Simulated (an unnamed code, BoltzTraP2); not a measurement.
## CsCuBr2 (invented, CuAu-ordered zincblende type): band edges, effective masses and transport

Aim: where do the bands of CsCuBr2 (invented, CuAu-ordered zincblende type) have their extrema, how heavy are electrons and holes, and what Seebeck coefficient follows?

Main program and level: unnamed code; DFT PBE, scalar-relativistic, plane waves, PAW.

This is a report of a sequence of runs, with most program output left out.

### 1. Set-up

It takes space group P-4m2 (No. 115, tetragonal). Conventional cell: a = 5.013 Å, b = 5.013 Å, c = 7.090 Å, α = 90.00°, β = 90.00°, γ = 90.00°. Nearest to Cs lie 4 Br at 3.07 Å. Cu has 4 Br at 3.07 Å nearest. Br has 2 Cu at 3.07 Å and 2 Cs at 3.07 Å nearest. Farther neighbours and most contacts between anions are not listed.

### 2. A first look on a coarse mesh

A cheap first run: it tells metal from semiconductor and sets the mesh and the occupations of what follows.

Contents of input.yaml:

```yaml
crystal:
  lattice:
    - [5.01329, 0.0, 0.0]
    - [0.0, 5.01329, 0.0]
    - [0.0, 0.0, 7.08986]
  atoms:
    - { symbol: Cs, position: [0.0, 0.0, 0.0] }
    - { symbol: Cu, position: [0.5, 0.5, 0.5] }
    - { symbol: Br, position: [0.0, 0.5, 0.25] }
    - { symbol: Br, position: [0.5, 0.0, 0.75] }
kpoints:
  mp_grid: { grid: [4, 4, 4] }
hamiltonian:
  xc: pbe
scf:
  occupations: { method: gaussian, width: 0.1 }
output:
  forces: true
  stress: true
  eigenvalues: true
```

The run is started by

```bash
> dft run input.yaml --threads 2 --pin off --max-ram 5120MiB --backend cpu --events-out ev --progress --plain --runs-dir out
```

The job ended after 3.8 s (2 threads of Arm Neoverse V2, shared host; peak memory 0.39 GiB).

A gap read on the k-mesh alone can miss the band edges.

This step gave:

```yaml
free_energy: -17864.0506 eV
pressure: 1.491 GPa
energy_per_atom: -4466.0127 eV
volume_per_atom: 44.55 Å³
vbm_k: 0, 0, -0.5
cbm_k: 0, 0, 0
gap_on_the_ground_state_mesh: 1.106 eV
direct_gap_on_the_ground_state_mesh: 1.153 eV
```

Force by atom:

```
atom  x (eV/Å)  y (eV/Å)  z (eV/Å)  size
 Cs1      0.00      0.00      0.00  0.00
 Cu2      0.00      0.00      0.00  0.00
 Br3      0.00      0.00      2.12  2.12
 Br4      0.00      0.00     -2.12  2.12
```

The cell starts compressed (1.5 GPa), and the mesh shows a gap of 1.11 eV.

### 3. Rough relaxation

The start is far from rest, so a rough relaxation on the coarse mesh comes first.

Edit input.yaml of step 2 so:

```diff
@@ -20 +20,6 @@
   eigenvalues: true
+relax:
+  adjacent_minimum: "off"
+  f_tol: 0.05
+  max_steps: 80
+  cell: { stress_tol: 0.5 }
```

Wall time 24 s (2 threads); peak memory 0.42 GiB.

The steps of the relaxation:

```
step  energy less that of the first step (eV)  largest force component (eV/Å)  pressure (GPa)  volume (Å³)
   1                                   0.0000                          2.1195            1.49       178.19
   2                                  -0.7175                          1.5101           -0.13       180.92
   3                                  -1.2383                          1.0511           -0.92       177.73
   4                                  -1.6198                          0.5844           -1.13       171.00
   5                                  -1.8097                          0.0069           -0.33       159.81
  6*                                  -1.8075                          0.0071           -0.32       159.81
```

Relaxation steps marked * repeat the geometry before them on a plane-wave basis chosen anew for their cell, so energy and pressure can jump there.

The run keeps the 8 symmetry operations that it works with, so distortions that break them were not tested.

```
conventional cell, symmetrised  before  after   change
                         a (Å)   5.013  4.759   -5.1 %
                         b (Å)   5.013  4.759   -5.1 %
                         c (Å)   7.090  7.055   -0.5 %
              volume (Å³/atom)   44.55  39.95  -10.3 %
```

The atoms that moved most (Å, as changes of fractional coordinates times the final cell):

```
atom     dx     dy      dz  length
 Br4  0.000  0.000  -0.777   0.777
 Br3  0.000  0.000   0.777   0.777
```

Final coordinates:

```cif
data_structure
_symmetry_space_group_name_H-M 'P 1'
_symmetry_Int_Tables_number 1
_cell_length_a 4.7593
_cell_length_b 4.7593
_cell_length_c 7.0552
_cell_angle_alpha 90.000
_cell_angle_beta 90.000
_cell_angle_gamma 90.000
_cell_volume 159.81
loop_
_atom_site_label
_atom_site_type_symbol
_atom_site_fract_x
_atom_site_fract_y
_atom_site_fract_z
_atom_site_occupancy
Cs1 Cs 0.00000 0.00000 0.00000 1
Cu2 Cu 0.50000 0.50000 0.50000 1
Br3 Br 0.00000 0.50000 0.36019 1
Br4 Br 0.50000 0.00000 0.63981 1
```

Numbers from this step:

```
free energy                         : -17865.8582 eV
pressure                            : -0.3223 GPa
energy per atom                     : -4466.4645 eV
volume per atom                     : 39.95 Å³
VBM k                               : 0.25, 0.25, 0
gap on the ground-state mesh        : 0.9857 eV
direct gap on the ground-state mesh : 1.218 eV
```

The relaxation ends with a largest force component of 0.0071 eV/Å and a pressure of -0.32 GPa.

### 4. Relaxation

Band edges move by tens of meV for each per cent of volume, so cell and ions are relaxed before anything is read from the bands.

Contents of input.yaml:

```yaml
crystal:
  lattice:
    - [4.7593149011, 0.0, 0.0]
    - [0.0, 4.7593149011, 0.0]
    - [0.0, 0.0, 7.0552235194]
  atoms:
    - { symbol: Cs, position: [0.0, 0.0, 0.0] }
    - { symbol: Cu, position: [0.5, 0.5, 0.5] }
    - { symbol: Br, position: [0.0, 0.5, 0.3601880861] }
    - { symbol: Br, position: [0.5, 0.0, 0.6398119139] }
kpoints:
  mp_grid: { grid: [6, 6, 4] }
hamiltonian:
  xc: pbe
scf:
  occupations: { method: gaussian, width: 0.02 }
output:
  forces: true
  stress: true
  eigenvalues: true
  write_density: true
  write_potential: true
  elf: true
  volumetric_format: npy
relax:
  adjacent_minimum: "off"
  f_tol: 0.005
  max_steps: 80
  cell: { stress_tol: 0.05 }
```

It took 49 s on 2 threads; peak memory 0.44 GiB; 97 s of CPU time.

Relaxation path:

```
step  energy less that of the first step (eV)  largest force component (eV/Å)  pressure (GPa)  volume (Å³)
   1                                   0.0000                          0.0136           -0.32       159.81
   2                                  -0.0028                          0.0129           -0.16       158.22
   3                                  -0.0042                          0.0044            0.02       156.51
   4                                  -0.0046                          0.0004            0.05       156.29
   5                                  -0.0056                          0.0382            0.05       155.38
   6                                  -0.0062                          0.0136            0.02       156.12
   7                                  -0.0062                          0.0008            0.01       156.13
  8*                                  -0.0057                          0.0009            0.01       156.13
```

Relaxation steps marked * repeat the geometry before them on a plane-wave basis chosen anew for their cell, so energy and pressure can jump there.

The run keeps the 8 symmetry operations that it works with, so distortions that break them were not tested.

```
conventional cell, symmetrised  before  after  change
                         a (Å)   4.759  4.645  -2.4 %
                         b (Å)   4.759  4.645  -2.4 %
                         c (Å)   7.055  7.237  +2.6 %
              volume (Å³/atom)   39.95  39.03  -2.3 %
```

The atoms that moved most (Å, as changes of fractional coordinates times the final cell):

```
atom     dx     dy      dz  length
 Br4  0.000  0.000   0.052   0.052
 Br3  0.000  0.000  -0.052   0.052
```

Final coordinates:

```xyz
4
Lattice="4.6449 0.0000 0.0000 0.0000 4.6449 0.0000 0.0000 0.0000 7.2366" Properties=species:S:1:pos:R:3 pbc="T T T"
Cs    0.0000    0.0000    0.0000
Cu    2.3224    2.3224    3.6183
Br    0.0000    2.3224    2.5550
Br    2.3224    0.0000    4.6816
```

This step gave:

| Item | Value |
| --- | --- |
| free energy | -17865.8648 eV |
| pressure | 0.008184 GPa |
| energy per atom | -4466.4662 eV |
| volume per atom | 39.03 Å³ |
| VBM k | 0.1667, 0.1667, 0 |
| gap on the ground-state mesh | 1.024 eV |
| direct gap on the ground-state mesh | 1.189 eV |

Electrostatic potential energy in the ac plane at fractional y = 0.000, with atoms of Cs and Br within 0.2 Å of it. With pseudopotentials it is smooth inside the atoms' cores, unlike the true potential.

Ten even steps from '_' (-56 eV) to '@' (9 eV), each cell a mean:
```
++++++##%%@@@@@@@@@@%%**++++
++++**%%@@@@@@@@@@@@%%##++++
****##%%@@@@@@@@@@@@@@%%##**
%%%%@@@@@@@@@@@@@@@@@@@@%%%%
@@@@@@@@@@%%##**##@@@@@@@@@@
@@@@@@@@%%++..__::##@@@@@@@@
@@@@@@@@##..______==%%@@@@@@
@@@@@@@@##..______--%%@@@@@@
@@@@@@@@%%==____..**@@@@@@@@
@@@@@@@@@@%%**++##%%@@@@@@@@
@@@@@@@@@@@@@@@@@@@@@@@@@@@@
@@@@@@@@@@@@@@@@@@@@@@@@@@@@
@@@@@@@@@@@@@@@@@@@@@@@@@@@@
@@@@@@@@@@@@@@@@@@@@@@@@@@@@
@@@@@@@@@@@@@@@@@@@@@@@@@@@@
@@@@@@@@@@@@@@@@@@@@@@@@@@@@
@@@@@@@@@@@@@@@@@@@@@@@@@@@@
####%%@@@@@@@@@@@@@@@@%%%%##
++++**%%@@@@@@@@@@@@%%##**++
++++++##%%@@@@@@@@@@%%**++++
++++++**%%@@@@@@@@@@%%++++++
```
Columns run along a (4.6 Å; values clipped at the 3rd and 97th percentile), rows up along c (7.2 Å). Atoms in or near the plane, at fractional coordinates: Cs at (0.00, 0.00), Br at (0.50, 0.65).

Valence density in the ac plane at fractional y = 0.000, with atoms of Cs and Br within 0.2 Å of it. It is the smooth field of the valence electrons, not physical close to the nuclei.

Values in e/Å³, 21 rows by 14 columns, each cell a mean:
```
0.4 0.9 1.0 0.5 0.2 0.1 0.0 0.0 0.0 0.1 0.3 0.8 1.1 0.6
1.0 1.0 0.8 0.4 0.1 0.1 0.0 0.0 0.0 0.1 0.2 0.5 0.9 1.1
0.8 0.6 0.4 0.2 0.1 0.1 0.1 0.1 0.1 0.1 0.1 0.3 0.5 0.7
0.3 0.2 0.1 0.1 0.1 0.2 0.3 0.3 0.2 0.2 0.1 0.1 0.2 0.2
0.1 0.1 0.1 0.1 0.3 0.5 0.7 0.8 0.7 0.4 0.2 0.1 0.1 0.1
0.0 0.0 0.1 0.2 0.5 1.0 1.1 1.1 1.1 0.8 0.3 0.1 0.1 0.0
0.0 0.0 0.1 0.3 0.7 1.1 0.7 0.5 1.0 1.0 0.5 0.2 0.1 0.0
0.0 0.0 0.1 0.3 0.7 1.1 0.6 0.3 0.9 1.1 0.5 0.2 0.1 0.0
0.0 0.0 0.1 0.2 0.5 1.0 1.1 1.0 1.1 0.8 0.4 0.1 0.0 0.0
0.0 0.0 0.0 0.1 0.3 0.6 0.8 0.9 0.7 0.4 0.2 0.1 0.0 0.0
0.0 0.0 0.0 0.1 0.1 0.2 0.3 0.4 0.3 0.2 0.1 0.0 0.0 0.0
0.0 0.0 0.0 0.0 0.0 0.1 0.1 0.1 0.1 0.1 0.0 0.0 0.0 0.0
0.0 0.0 0.0 0.0 0.0 0.0 0.0 0.0 0.0 0.0 0.0 0.0 0.0 0.0
0.0 0.0 0.0 0.0 0.0 0.0 0.0 0.0 0.0 0.0 0.0 0.0 0.0 0.0
0.0 0.0 0.0 0.0 0.0 0.0 0.0 0.0 0.0 0.0 0.0 0.0 0.0 0.0
0.0 0.0 0.0 0.0 0.0 0.0 0.0 0.0 0.0 0.0 0.0 0.0 0.0 0.0
0.1 0.1 0.1 0.0 0.0 0.0 0.0 0.0 0.0 0.0 0.0 0.0 0.1 0.1
0.5 0.4 0.3 0.1 0.0 0.0 0.0 0.0 0.0 0.0 0.1 0.2 0.3 0.5
1.0 0.9 0.6 0.3 0.1 0.0 0.0 0.0 0.0 0.0 0.1 0.4 0.8 1.0
0.7 1.0 1.0 0.5 0.1 0.0 0.0 0.0 0.0 0.1 0.3 0.7 1.1 0.9
0.1 0.7 1.1 0.6 0.2 0.1 0.0 0.0 0.0 0.1 0.3 0.9 1.0 0.4
```
Columns run along a (4.6 Å), rows up along c (7.2 Å). Atoms in or near the plane, at fractional coordinates: Cs at (0.00, 0.00), Br at (0.50, 0.65).

ELF in the ac plane at fractional y = 0.000, with atoms of Cs and Br within 0.2 Å of it. It is the smooth field of the valence electrons, not physical close to the nuclei.

Ten even steps from '0' (0.00) to '9' (0.89), each cell a mean:
```
15995100028982
79972011014898
99731245311589
76213688851147
11037999996101
00279976899510
01589810499730
01589710399830
00489954799620
00268999997410
00025788874100
00002455531000
00000112100000
00000000000000
00000000000000
00000000000000
54310000000235
99863000014789
99996200037999
47997300158995
03997200049971
```
Columns run along a (4.6 Å), rows up along c (7.2 Å). Atoms in or near the plane, at fractional coordinates: Cs at (0.00, 0.00), Br at (0.50, 0.65).

### 5. Tight relaxation

The runs that follow take small differences, which need a base closer to rest than an ordinary relaxation gives.

Contents of input.yaml:

```yaml
crystal:
  lattice:
    - [4.644885591, 0.0, 0.0]
    - [0.0, 4.644885591, 0.0]
    - [0.0, 0.0, 7.2366186843]
  atoms:
    - { symbol: Cs, position: [0.0, 0.0, 0.0] }
    - { symbol: Cu, position: [0.5, 0.5, 0.5] }
    - { symbol: Br, position: [0.0, 0.5, 0.3530669792] }
    - { symbol: Br, position: [0.5, 0.0, 0.6469330208] }
kpoints:
  mp_grid: { grid: [6, 6, 4] }
hamiltonian:
  xc: pbe
scf:
  occupations: { method: fixed }
output:
  forces: true
  stress: true
  eigenvalues: true
relax:
  adjacent_minimum: "off"
  f_tol: 0.001
  max_steps: 60
  cell: { stress_tol: 0.01 }
```

The job ended after 13 s (2 threads; peak memory 0.43 GiB; 25 s of CPU time).

Little changed from the start: no atom moved by 0.005 Å and no cell edge by 0.1 %.

This step gave:

```
pressure : 0.008182 GPa
```

### 6. Bands over the whole zone

Transport needs the bands over the whole zone. They are solved at fixed density on 12×12×8 points, with empty bands.

input.yaml, the sections that differ from step 5:

```yaml
kpoints:
  mp_grid: { grid: [6, 6, 4] }
  band_path:
    path:
      - [[0.0, 0.0, 0.0], [0.0, 0.5, 0.0], [0.5, 0.5, 0.0], [0.0, 0.0, 0.0], [0.0, 0.0, 0.5], [0.0, 0.5, 0.5], [0.5, 0.5, 0.5], [0.0, 0.0, 0.5]]
      - [[0.0, 0.5, 0.0], [0.0, 0.5, 0.5]]
      - [[0.5, 0.5, 0.0], [0.5, 0.5, 0.5]]
    npoints: 8
scf:
  occupations: { method: gaussian, width: 0.01 }
  n_extra_bands: 10
output:
  eigenvalues: true
  boltztrap: { nscf_kmesh: [12, 12, 8] }
checkpoint:
  read: start.run
  write: ck
  compress: false
  write_wavefunctions: false
  write_every: 100000
# crystal, hamiltonian: as in step 5
# relax: removed
```

Wall time 34 s (2 threads); peak memory 0.59 GiB; 68 s of CPU time.

This step gave:

```
free energy     : -17865.8651 eV
energy per atom : -4466.4663 eV
```

The electronic bands at the labelled points (eV, zero at the Fermi level of the run; v1 is the highest filled band, c1 the lowest empty one):

```
    point     v4     v3     v2     v1    c1    c2    c3    c4
        Γ  -1.32  -0.74  -0.74  -0.68  0.51  2.33  3.09  3.83
  halfway  -1.30  -1.17  -0.81  -0.57  1.39  2.90  3.24  4.37
        X  -1.34  -1.10  -0.94  -0.59  2.19  2.77  3.71  4.65
  halfway  -1.41  -1.32  -1.06  -0.67  2.82  3.37  3.52  4.15
        M  -1.47  -1.47  -1.01  -0.88  2.27  3.87  3.87  5.28
  halfway  -1.32  -1.25  -1.06  -0.56  2.30  3.40  3.47  4.21
        Γ  -1.32  -0.74  -0.74  -0.68  0.51  2.33  3.09  3.83
  halfway  -1.32  -0.73  -0.73  -0.73  0.87  2.43  2.83  3.98
        Z  -1.33  -0.76  -0.71  -0.71  1.48  1.88  3.35  3.43
  halfway  -1.30  -1.15  -0.78  -0.60  1.91  2.48  3.38  4.13
        R  -1.33  -1.09  -0.94  -0.64  2.04  3.13  3.85  4.28
  halfway  -1.41  -1.31  -1.01  -0.74  2.67  3.60  3.78  4.05
        A  -1.47  -1.47  -0.95  -0.95  2.60  3.33  3.33  4.96
  halfway  -1.32  -1.24  -1.02  -0.61  2.58  2.95  3.88  4.10
        Z  -1.33  -0.76  -0.71  -0.71  1.48  1.88  3.35  3.43
jump to X  -1.34  -1.10  -0.94  -0.59  2.19  2.77  3.71  4.65
  halfway  -1.34  -1.09  -0.94  -0.62  2.11  2.94  3.79  4.44
        R  -1.33  -1.09  -0.94  -0.64  2.04  3.13  3.85  4.28
jump to M  -1.47  -1.47  -1.01  -0.88  2.27  3.87  3.87  5.28
  halfway  -1.47  -1.47  -0.97  -0.92  2.43  3.57  3.57  5.12
        A  -1.47  -1.47  -0.95  -0.95  2.60  3.33  3.33  4.96
```

On this path the gap is indirect, 1.03 eV, with the valence top between M and Γ and the conduction bottom at Γ. The least direct gap is 1.19 eV.

### 7. Search between mesh points

An extremum need not lie on a mesh point. Small steps around each candidate give slope and curvature, and a Newton step moves towards the true extremum.

input.yaml, the sections that differ from step 6:

```yaml
kpoints:
  mp_grid: { grid: [6, 6, 4] }
output:
  eigenvalues: true
  eigenstates:
    kpoints:
      - [0.166666667, 0.166666667, 0.0]
      - [0.206782826, 0.166666667, 0.0]
      - [0.166666667, 0.206782826, 0.0]
      - [0.166666667, 0.166666667, 0.0625]
      - [0.195033075, 0.195033075, 0.0]
      - [0.195033075, 0.138300258, 0.0]
      - [0.195033075, 0.166666667, 0.044194174]
      - [0.195033075, 0.166666667, -0.044194174]
      - [0.166666667, 0.195033075, 0.044194174]
      - [0.166666667, 0.195033075, -0.044194174]
      - [0.126550507, 0.166666667, 0.0]
      - [0.166666667, 0.126550507, 0.0]
      - [0.166666667, 0.166666667, -0.0625]
      - [0.138300258, 0.138300258, 0.0]
      - [0.138300258, 0.195033075, 0.0]
      - [0.138300258, 0.166666667, -0.044194174]
      - [0.138300258, 0.166666667, 0.044194174]
      - [0.166666667, 0.138300258, -0.044194174]
      - [0.166666667, 0.138300258, 0.044194174]
# crystal, hamiltonian, scf, checkpoint: as in step 6
```

Run time: 8.5 s. Hardware: 2 threads; peak memory 0.42 GiB.

### 8. Curvature at the band edges

Central differences along 13 directions give the curvature at each extremum. Two step lengths are used, which the caption names.

input.yaml, the sections that differ from step 7:

```yaml
output:
  eigenvalues: true
  eigenstates:
    kpoints:
      - [0.0, 0.0, 0.0]
      - [0.005914052, 0.0, 0.0]
      - [0.0, 0.005914052, 0.0]
      - [0.0, 0.0, 0.009213949]
      - [0.004181866, 0.004181866, 0.0]
      - [0.004181866, -0.004181866, 0.0]
      - [0.004181866, 0.0, 0.006515246]
      - [0.004181866, 0.0, -0.006515246]
      [... 98 more points cut here ...]
# crystal, kpoints, hamiltonian, scf, checkpoint: as in step 7
```

It took 23 s on 2 threads; peak memory 0.53 GiB.

Numbers from this step:

| Quantity | Value |
| --- | --- |
| gap | 1.024 eV |
| least direct gap at the extrema | 1.189 eV |

Principal masses from central differences at 0.008 and 0.03 1/Å; none where several bands meet, where no mass tensor could be fitted or where the gap at the point is too small for a parabola. Band extrema:

```
      band     point      k1      k2  k3  valleys in the zone  degeneracy  E - E_VBM (eV)  direct gap there (eV)  m1 (m_e)  m2 (m_e)  m3 (m_e)  DOS mass of one valley (m_e)  conductivity mass (m_e)  non-parabolicity (1/eV)
conduction         Γ       0       0   0                    1           1           1.024                  1.189     0.319     0.319     0.446                         0.356                    0.352                        -
   valence  Γ-M 0.34  0.1681  0.1681   0                    4           1               0                  1.992      1.82      3.39      8.33                          3.72                     3.11                        -
```

Cartesian directions of the cell. Directional masses, by row:

```
      band     point  branch from the edge  offset from the edge (eV)  m along 100 (m_e)  m along 010 (m_e)  m along 001 (m_e)  m along 110 (m_e)  m along 101 (m_e)  m along 011 (m_e)  m along 111 (m_e)
conduction         Γ                     1                          0              0.319              0.319              0.447              0.319              0.372              0.372              0.352
   valence  Γ-M 0.34                     1                          0               2.37               2.37               8.37               1.82               3.69               3.69               2.46
```

Band alignment, in eV, zero at the valence-band maximum:

```
                  energy (eV)
    conduction Γ         1.02
valence Γ-M 0.34         0.00
```

The refined gap is 1.024 eV, within a few meV of the value on the ground-state mesh. Spin–orbit coupling is left out, and with these heavy atoms it can move the edges and change the masses.

(Part 1 of 3 ends here.)

[Launcher and loader lines and one remark on files are left out of these logs.]

[Logs are printed without paths, hosts, clocks, repeated set-up lines and the standing remarks that a program may print on its own settings, such as how far it seeks lower states.]

[Hosts, paths, dates, database ids (printed as entryN), source tags and the programs' standing remarks are cut or masked in the printed files.]
